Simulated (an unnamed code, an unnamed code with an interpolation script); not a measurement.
**From a coarse GW mesh to bands everywhere: SnSe (Pnma)**

G0W0 gives levels on a mesh alone; what do the bands of SnSe (Pnma) look like between the points?

Main program and level: unnamed code; LDA, Wannier functions and G0W0, plane waves, PAW.

The database entry behind the starting cell differs from later determinations by our own check (an axis about 0.9 % long against later determinations), so it need not match the best structure at ambient conditions.

## 1. Starting point

The structure is orthorhombic, space group Pnma (No. 62). The conventional cell has a = 11.420 Å, b = 4.190 Å, c = 4.460 Å, α = 90.00°, β = 90.00°, γ = 90.00°. Sn has 5 Se at 2.69 to 3.32 Å nearest. Nearest to Se lie 5 Sn at 2.69 to 3.32 Å. Farther neighbours and most contacts between anions are not listed.

The cell and positions come from the Crystallography Open Database and are kept as given unless a step says otherwise.

## 2. LDA bands

Levels along a band path, at the cheap level, show where the edges lie and whether the meshes to come will hold them.

This step: DFT, LDA, plane waves, PAW; PAW set soft_1.

Input file input.yaml:

```yaml
crystal:
  lattice:
    - [11.42, 0.0, 0.0]
    - [0.0, 4.19, 0.0]
    - [0.0, 0.0, 4.46]
  atoms:
    - { symbol: Sn, position: [0.123, 0.25, 0.091] }
    - { symbol: Sn, position: [0.377, 0.75, 0.591] }
    - { symbol: Sn, position: [0.623, 0.25, 0.409] }
    - { symbol: Sn, position: [0.877, 0.75, 0.909] }
    - { symbol: Se, position: [0.357, 0.25, 0.016] }
    - { symbol: Se, position: [0.143, 0.75, 0.516] }
    - { symbol: Se, position: [0.857, 0.25, 0.484] }
    - { symbol: Se, position: [0.643, 0.75, 0.984] }
kpoints:
  mp_grid: { grid: [2, 4, 4] }
  band_path:
    path:
      - [[0.0, 0.0, 0.0], [0.5, 0.0, 0.0], [0.5, 0.5, 0.0], [0.0, 0.5, 0.0], [0.0, 0.0, 0.0], [0.0, 0.0, 0.5], [0.5, 0.0, 0.5], [0.5, 0.5, 0.5], [0.0, 0.5, 0.5], [0.0, 0.0, 0.5]]
      - [[0.5, 0.0, 0.0], [0.5, 0.0, 0.5]]
      - [[0.0, 0.5, 0.0], [0.0, 0.5, 0.5]]
      - [[0.5, 0.5, 0.0], [0.5, 0.5, 0.5]]
    npoints: 10
hamiltonian:
  xc: lda
  pseudopotentials: { kind: paw, paw: { folder: soft_1 }, xc_functional: pbe }
scf:
  occupations: { method: fermi_dirac, width: 0.02 }
  n_extra_bands: 113
output:
  eigenvalues: true
  forces: true
  stress: true
  fatbands: true
  write_density: true
  write_potential: true
  elf: true
  volumetric_format: npy
```

Run with:

```console
$ dft run input.yaml --threads 3 --pin off --max-ram 92160MiB --backend cuda --events-out ev --progress --plain --runs-dir out --devices 1 --max-vram 13GiB
```

Numbers of over 12 decimals in the logs are rounded to 6 here.

The log of the run:

```text
scf.n_extra_bands = 113 over 60 filled bands (N_el = 120.0): the run solves 173 bands
GPUs: using 1 of 1 available (devices: 1).
Engine: dft, x86_64-unknown-linux-gnu
Pseudopotentials: kind: paw
Pseudopotential: Sn, paw, valence charge 14, recommended cutoff 420 eV (normal), soft_1/Sn.paw
Pseudopotential: Se, paw, valence charge 16, recommended cutoff 420 eV (normal), soft_1/Se.paw
Functional definition: SPW92
  exchange = slater_x
  correlation = pw_c
device memory: the entry about to start is reckoned to put 6.5 GiB on a device that reports 53.0 GiB free (of which the cap on the GPU budget leaves the run 13.0 GiB)
GPU FFT provider: cuFFT
GPU libraries: cuBLAS 13.8.2, cuFFT 12.4.0, cuSOLVER 12.3.4
Crystal: 8 atoms, lattice volume = 213.410 Å³
Basis set: ecut = 420 eV, 4163 PW (Γ)
Bands: 173, of which v1, the nominal top of the filled ones, is band 60 counted from 1 (59 counted from 0)
Symmetry: 8 space group operations
Space group: Pnma (ITA 62), of the structure as read, at distance tolerance 6.0e-5 Å
k-points: 18 of 32
Non-local potential: Sn, projectors of the file, l = 0: 2, l = 1: 2, l = 2: 2, l = 3: 1
Non-local potential: Se, projectors of the file, l = 0: 2, l = 1: 2, l = 2: 3, l = 3: 1
PAW form: soft (Blöchl's): semilocal exchange-correlation on the pseudo side does not see the compensation charge
PAW frozen core: Sn, regenerated for the run's functional, and the local potential with it (the file was generated under x = pbe(κ = 0.804, μ = 0.219515), c = pbe(β = 0.066725))
PAW frozen core: Se, regenerated for the run's functional, and the local potential with it (the file was generated under x = pbe(κ = 0.804, μ = 0.219515), c = pbe(β = 0.066725))
PAW one-centre angular grid: Sn, 590 points (default); XC on 64 Gauss nodes
PAW one-centre angular grid: Se, 590 points (default); XC on 64 Gauss nodes
Initial density: superposition of atomic densities (chi_scale 0.1, normalization cell, long waves kept (reshape's long-wave potential 0.01 eV rms))
Initial wavefunctions: pseudopotential atomic-orbital guess
GPU buffer pool allocated for 72000 grid points (all kernels)
GPU transforms: local potential and band sums: pruned to the plane-wave sphere, on 80×30×30
Functional: x = slater, c = lda
SCF iter   1: F=—  HF=-45055.609256 eV  |F-HF|=—  |Δ(HF+E_count)|=         —  Δρ=2.77e-2  dr2=2.36e0  ethr=3.10e-3  ⟨swp⟩=6.4  Hψ=15236  notcnv=0  defer=1393
preconditioner: auto → Resta (q_TF=auto, 2.479 Å⁻¹)  ε∞=1.5  [insulator: Δε(μ)=0.884 eV  Ē_g=32.167 eV  σ=0.020 eV  W_gap=1.00  n_scr=56 (ndim 8)  ℏωp=22.7 eV  f_vac=0.000  D(μ)=0.00/eV (n_scr^D=0)  ε∞_Penn≈1.5]
SCF iter   2: F=—  HF=-45054.930133 eV  |F-HF|=—  |Δ(HF+E_count)|=   6.79e-1  Δρ=1.18e-2  dr2=3.63e-1  ethr=1.97e-3  ⟨swp⟩=2.0  Hψ=3692  notcnv=0  defer=1924
SCF iter   3: F=—  HF=-45054.812223 eV  |F-HF|=—  |Δ(HF+E_count)|=   1.18e-1  Δρ=2.60e-3  dr2=3.04e-2  ethr=3.03e-4  ⟨swp⟩=2.0  Hψ=1625  notcnv=0  defer=1924
SCF iter   4: F=—  HF=-45054.804915 eV  |F-HF|=—  |Δ(HF+E_count)|=   7.31e-3  Δρ=7.64e-4  dr2=1.34e-3  ethr=2.53e-5  ⟨swp⟩=2.1  Hψ=1885  notcnv=0  defer=1924
SCF iter   5: F=—  HF=-45054.805089 eV  |F-HF|=—  |Δ(HF+E_count)|=   1.74e-4  Δρ=2.22e-4  dr2=8.62e-5  ethr=1.12e-6  ⟨swp⟩=3.0  Hψ=2384  notcnv=0  defer=1924
SCF iter   6: F=—  HF=-45054.805002 eV  |F-HF|=—  |Δ(HF+E_count)|=   8.70e-5  Δρ=3.29e-5  dr2=1.71e-6  ethr=7.18e-8  ⟨swp⟩=2.1  Hψ=2488  notcnv=0  defer=1924
SCF iter   7: F=—  HF=-45054.805002 eV  |F-HF|=—  |Δ(HF+E_count)|=   2.79e-7  Δρ=9.61e-6  dr2=1.16e-7  ethr=1.42e-9  ⟨swp⟩=2.0  Hψ=2270  notcnv=0  defer=1924
SCF iter   8: F=-45054.805002 eV  HF=-45054.805002 eV  |F-HF|=7.92e-9  |Δ(HF+E_count)|=   9.13e-9  Δρ=1.96e-6  dr2=9.20e-9  ethr=8.33e-11  ⟨swp⟩=23.7  Hψ=33617  notcnv=0
SCF 1 converged in 8 iterations: F = -45054.805002 eV  dr2 = 9.20e-9
[...]
device memory: the entry about to start is reckoned to put 6.2 GiB on a device that reports 55.3 GiB free (of which the cap on the GPU budget leaves the run 13.0 GiB)
NSCF: frozen V_eff on 124 k-points
SCF converged after 8 iterations
Free energy (F): -45054.805002 eV
Harris-Foulkes:  -45054.805002 eV  (|F-HF|=7.92e-9)
Internal energy: -45054.805002 eV  (E = F + TS)
E sigma→0 (E₀):  -45054.805002 eV
Fermi energy:    8.747723 eV
--- Per-component energies (eV) ---
  E_band       = -1940.677441
  E_kinetic    = 1114.532843
  E_local      = -14876.137543  (includes V_loc(G=0)·N_el)
  E_nonlocal   = -802.266474
  E_hartree    = 7691.146438
  E_xc         = -839.313452
  E_vxc        = -686.515698  (∫ρ·V_xc dr)
  E_paw        = -25080.174651  (= ΣΔE_a)
  E_vpaw       = -2072.587590  (= ΣTr[D̂ρ^β])
  E_aug_tail   = -0.000360  (compensation charges beyond the density's cutoff)
  E_ewald      = -12273.160808
  E_core_change = 10.569003  (= ΣΔE_core)
  E_smearing   = -0.000000  (= −TS)
  E_closure    = -0.000000  (closes the sum)
  Σ components = -45054.805002   (vs F -45054.805002, Δ=0.00e0)
--- Forces (eV/Å), atoms counted from 1 ---
  atom   1  Sn    -0.09081341     0.00000000     0.13256735
  atom   2  Sn     0.09081341     0.00000000     0.13256735
  atom   3  Sn    -0.09081341     0.00000000    -0.13256735
  atom   4  Sn     0.09081341     0.00000000    -0.13256735
  atom   5  Se     0.12524630     0.00000000    -0.12679587
  atom   6  Se    -0.12524630     0.00000000    -0.12679587
  atom   7  Se     0.12524630     0.00000000     0.12679587
  atom   8  Se    -0.12524630     0.00000000     0.12679587
  max |Σ_I F_I| component: 5.55e-17 eV/Å
--- Stress (GPa, compression-positive) ---
       -0.069940       0.000000       0.000000
        0.000000      -2.809310       0.000000
        0.000000       0.000000      -3.382740
  P = ⅓ Tr σ = -2.0873 GPa (-20.873 kbar)
--- Band table (eV; the first three rows and the last of 18) ---
  k-point 0: bands = [... 56 lower, 7.0248, 7.3227, 7.7629, 7.9735, 9.2660, 11.4314, 11.5447, 11.5824, ... 109 higher]
  k-point 1: bands = [... 56 lower, 7.2962, 7.4323, 7.8986, 8.1984, 9.5829, 9.8943, 10.5865, 10.5900, ... 109 higher]
  k-point 2: bands = [... 56 lower, 7.7167, 7.7167, 8.1754, 8.1754, 9.7235, 9.7235, 10.0730, 10.0730, ... 109 higher]
  k-point 17: bands = [... 56 lower, 7.0080, 7.0080, 7.0080, 7.0080, 11.1084, 11.1084, 11.1084, 11.1084, ... 109 higher]
```

Run time: 18 s. Hardware: 1 × NVIDIA H100 80GB HBM3 (shared by 6 runs) with 3 threads of AMD EPYC 7R13 (Zen 3), shared host; peak memory 1.2 GiB; 42 s of CPU time.

The column dr2 measures how far the density is from self-consistency, as an energy; F and HF (Harris–Foulkes) agree once it is small.

This step gave:

```yaml
pressure: -2.087 GPa
filled_bands: 60
gap: 0.5111 eV
valence_top_at: k = (0.000, 0.000, 0.350)
conduction_bottom_at: k = (0.000, 0.350, 0.000)
least_direct_gap: 0.7032 eV
```

The gap is indirect, with the least direct gap 0.19 eV higher.

Electronic bands along the path, in eV, zero at the top of the highest nominally filled band:

| point | band 57 | band 58 | band 59 | band 60 | band 61 | band 62 | band 63 | band 64 |
| --- | --- | --- | --- | --- | --- | --- | --- | --- |
| Γ | -1.50 | -1.20 | -0.76 | -0.55 | 0.74 | 2.90 | 3.02 | 3.06 |
| halfway | -1.78 | -1.58 | -0.71 | -0.56 | 1.53 | 2.71 | 2.82 | 3.21 |
| X | -1.79 | -1.79 | -0.62 | -0.62 | 2.62 | 2.62 | 2.79 | 2.79 |
| halfway | -1.57 | -1.57 | -0.51 | -0.51 | 1.53 | 1.53 | 2.35 | 2.35 |
| S | -1.03 | -1.03 | -1.03 | -1.03 | 1.34 | 1.34 | 1.34 | 1.34 |
| halfway | -1.10 | -1.10 | -0.86 | -0.86 | 1.03 | 1.03 | 1.43 | 1.43 |
| Y | -1.04 | -1.04 | -0.76 | -0.76 | 0.86 | 0.86 | 1.31 | 1.31 |
| halfway | -1.41 | -0.86 | -0.77 | -0.35 | 0.96 | 1.15 | 2.19 | 2.41 |
| Γ | -1.50 | -1.20 | -0.76 | -0.55 | 0.74 | 2.90 | 3.02 | 3.06 |
| halfway | -1.23 | -1.10 | -0.63 | -0.33 | 1.06 | 1.37 | 2.06 | 2.06 |
| Z | -0.81 | -0.81 | -0.35 | -0.35 | 1.20 | 1.20 | 1.55 | 1.55 |
| halfway | -0.66 | -0.66 | -0.32 | -0.32 | 1.12 | 1.12 | 1.58 | 1.58 |
| U | -0.55 | -0.55 | -0.34 | -0.34 | 1.21 | 1.21 | 1.53 | 1.53 |
| halfway | -1.75 | -1.75 | -1.14 | -1.14 | 2.42 | 2.42 | 2.97 | 2.97 |
| R | -1.52 | -1.52 | -1.52 | -1.52 | 2.58 | 2.58 | 2.58 | 2.58 |
| halfway | -1.94 | -1.94 | -1.43 | -1.43 | 2.63 | 2.63 | 2.89 | 2.89 |
| T | -2.24 | -2.24 | -1.50 | -1.50 | 2.81 | 2.81 | 3.08 | 3.08 |
| halfway | -1.50 | -1.50 | -0.94 | -0.94 | 1.54 | 1.54 | 2.91 | 2.91 |
| Z | -0.81 | -0.81 | -0.35 | -0.35 | 1.20 | 1.20 | 1.55 | 1.55 |
| jump to X | -1.79 | -1.79 | -0.62 | -0.62 | 2.62 | 2.62 | 2.79 | 2.79 |
| halfway | -1.28 | -1.28 | -0.64 | -0.64 | 1.89 | 1.89 | 2.40 | 2.40 |
| U | -0.55 | -0.55 | -0.34 | -0.34 | 1.21 | 1.21 | 1.53 | 1.53 |
| jump to Y | -1.04 | -1.04 | -0.76 | -0.76 | 0.86 | 0.86 | 1.31 | 1.31 |
| halfway | -1.97 | -1.97 | -0.96 | -0.96 | 1.37 | 1.37 | 2.79 | 2.79 |
| T | -2.24 | -2.24 | -1.50 | -1.50 | 2.81 | 2.81 | 3.08 | 3.08 |
| jump to S | -1.03 | -1.03 | -1.03 | -1.03 | 1.34 | 1.34 | 1.34 | 1.34 |

ELF in the ac plane at fractional y = 0.250, with atoms of Sn and Se within 0.2 Å of it. It is the smooth field of the valence electrons, not physical close to the nuclei.

Ten even steps from '0' (0.00) to '9' (0.82), each cell a mean:
```
56432334897469961000000000000001
35554333688899740000000001232110
02443211368887410122211125676521
00111000134543101455432257899862
10000000001111014654333478867985
10001000000000026531123589524897
10112110001110026520003489625996
12333221124543124420013479878994
23433322368987413432123357999962
44310133689999831333332224677521
55200024897579961122221101222112
65200134895138971001110000000002
```
Columns run along a (11.4 Å), rows up along c (4.5 Å). Atoms in or near the plane, at fractional coordinates: Sn at (0.12, 0.09), Sn at (0.62, 0.41), Se at (0.36, 0.02), Se at (0.86, 0.48).

Electrostatic potential energy in the ac plane at fractional y = 0.250, with atoms of Sn and Se within 0.2 Å of it. With pseudopotentials it is smooth inside the atoms' cores, unlike the true potential.

Ten even steps from '_' (-19 eV) to '@' (13 eV), each cell a mean:
```
%%**::______++####====%%**--**@@@@@@@@@@@@@@@@@@@@@@@@@@@@@@@@@@
@@%%##++++**%%%%%%**------++%%@@@@@@@@@@@@@@@@@@@@@@@@@@@@@@@@@@
@@@@@@%%%%%%@@@@@@%%######%%@@@@@@@@@@@@@@@@@@@@@@@@%%%%%%@@@@@@
@@@@@@@@@@@@@@@@@@@@@@@@@@@@@@@@@@@@%%######%%@@@@%%++==++##%%@@
@@@@@@@@@@@@@@@@@@@@@@@@@@@@@@@@@@##==::..--**%%%%++--++==--##@@
@@@@@@@@@@@@@@@@@@@@@@@@@@@@@@@@%%++__::==__::####--**@@%%--**@@
@@@@@@%%%%@@@@@@@@@@@@@@@@@@@@@@%%--..%%@@==__**##--**@@%%--**@@
@@%%##****##%%@@@@@@@@@@@@@@@@@@%%--..##%%--..**##++--==--==##@@
%%##--..__::**%%@@%%%%####%%@@@@%%**..__..__==##%%%%**++++##@@@@
%%==__--++__::##%%##==----**%%@@@@%%**----++##%%@@@@@@%%@@@@@@@@
%%--..%%@@++__**##====##++--**@@@@@@%%%%%%%%%%@@@@@@@@@@@@@@@@@@
%%==__**%%::..**##--##@@@@--++@@@@@@@@@@@@@@@@@@@@@@@@@@@@@@@@@@
```
Columns run along a (11.4 Å; values clipped at the 3rd and 97th percentile), rows up along c (4.5 Å). Atoms in or near the plane, at fractional coordinates: Sn at (0.12, 0.09), Sn at (0.62, 0.41), Se at (0.36, 0.02), Se at (0.86, 0.48).

[end of part 1 of 3]

[Paths, hosts, dates, memory and timing lines, banners, echoed tables and standing remarks are left out of the program output.]

[Logs are printed without paths, hosts, clocks, repeated set-up lines and the standing remarks that a program may print on its own settings, such as how far it seeks lower states.]

[Runs of the session that timed out or met a known fault of the program may be left out.]

[Hosts, paths, dates, database ids (printed as entryN), source tags and the programs' standing remarks are cut or masked in the printed files.]
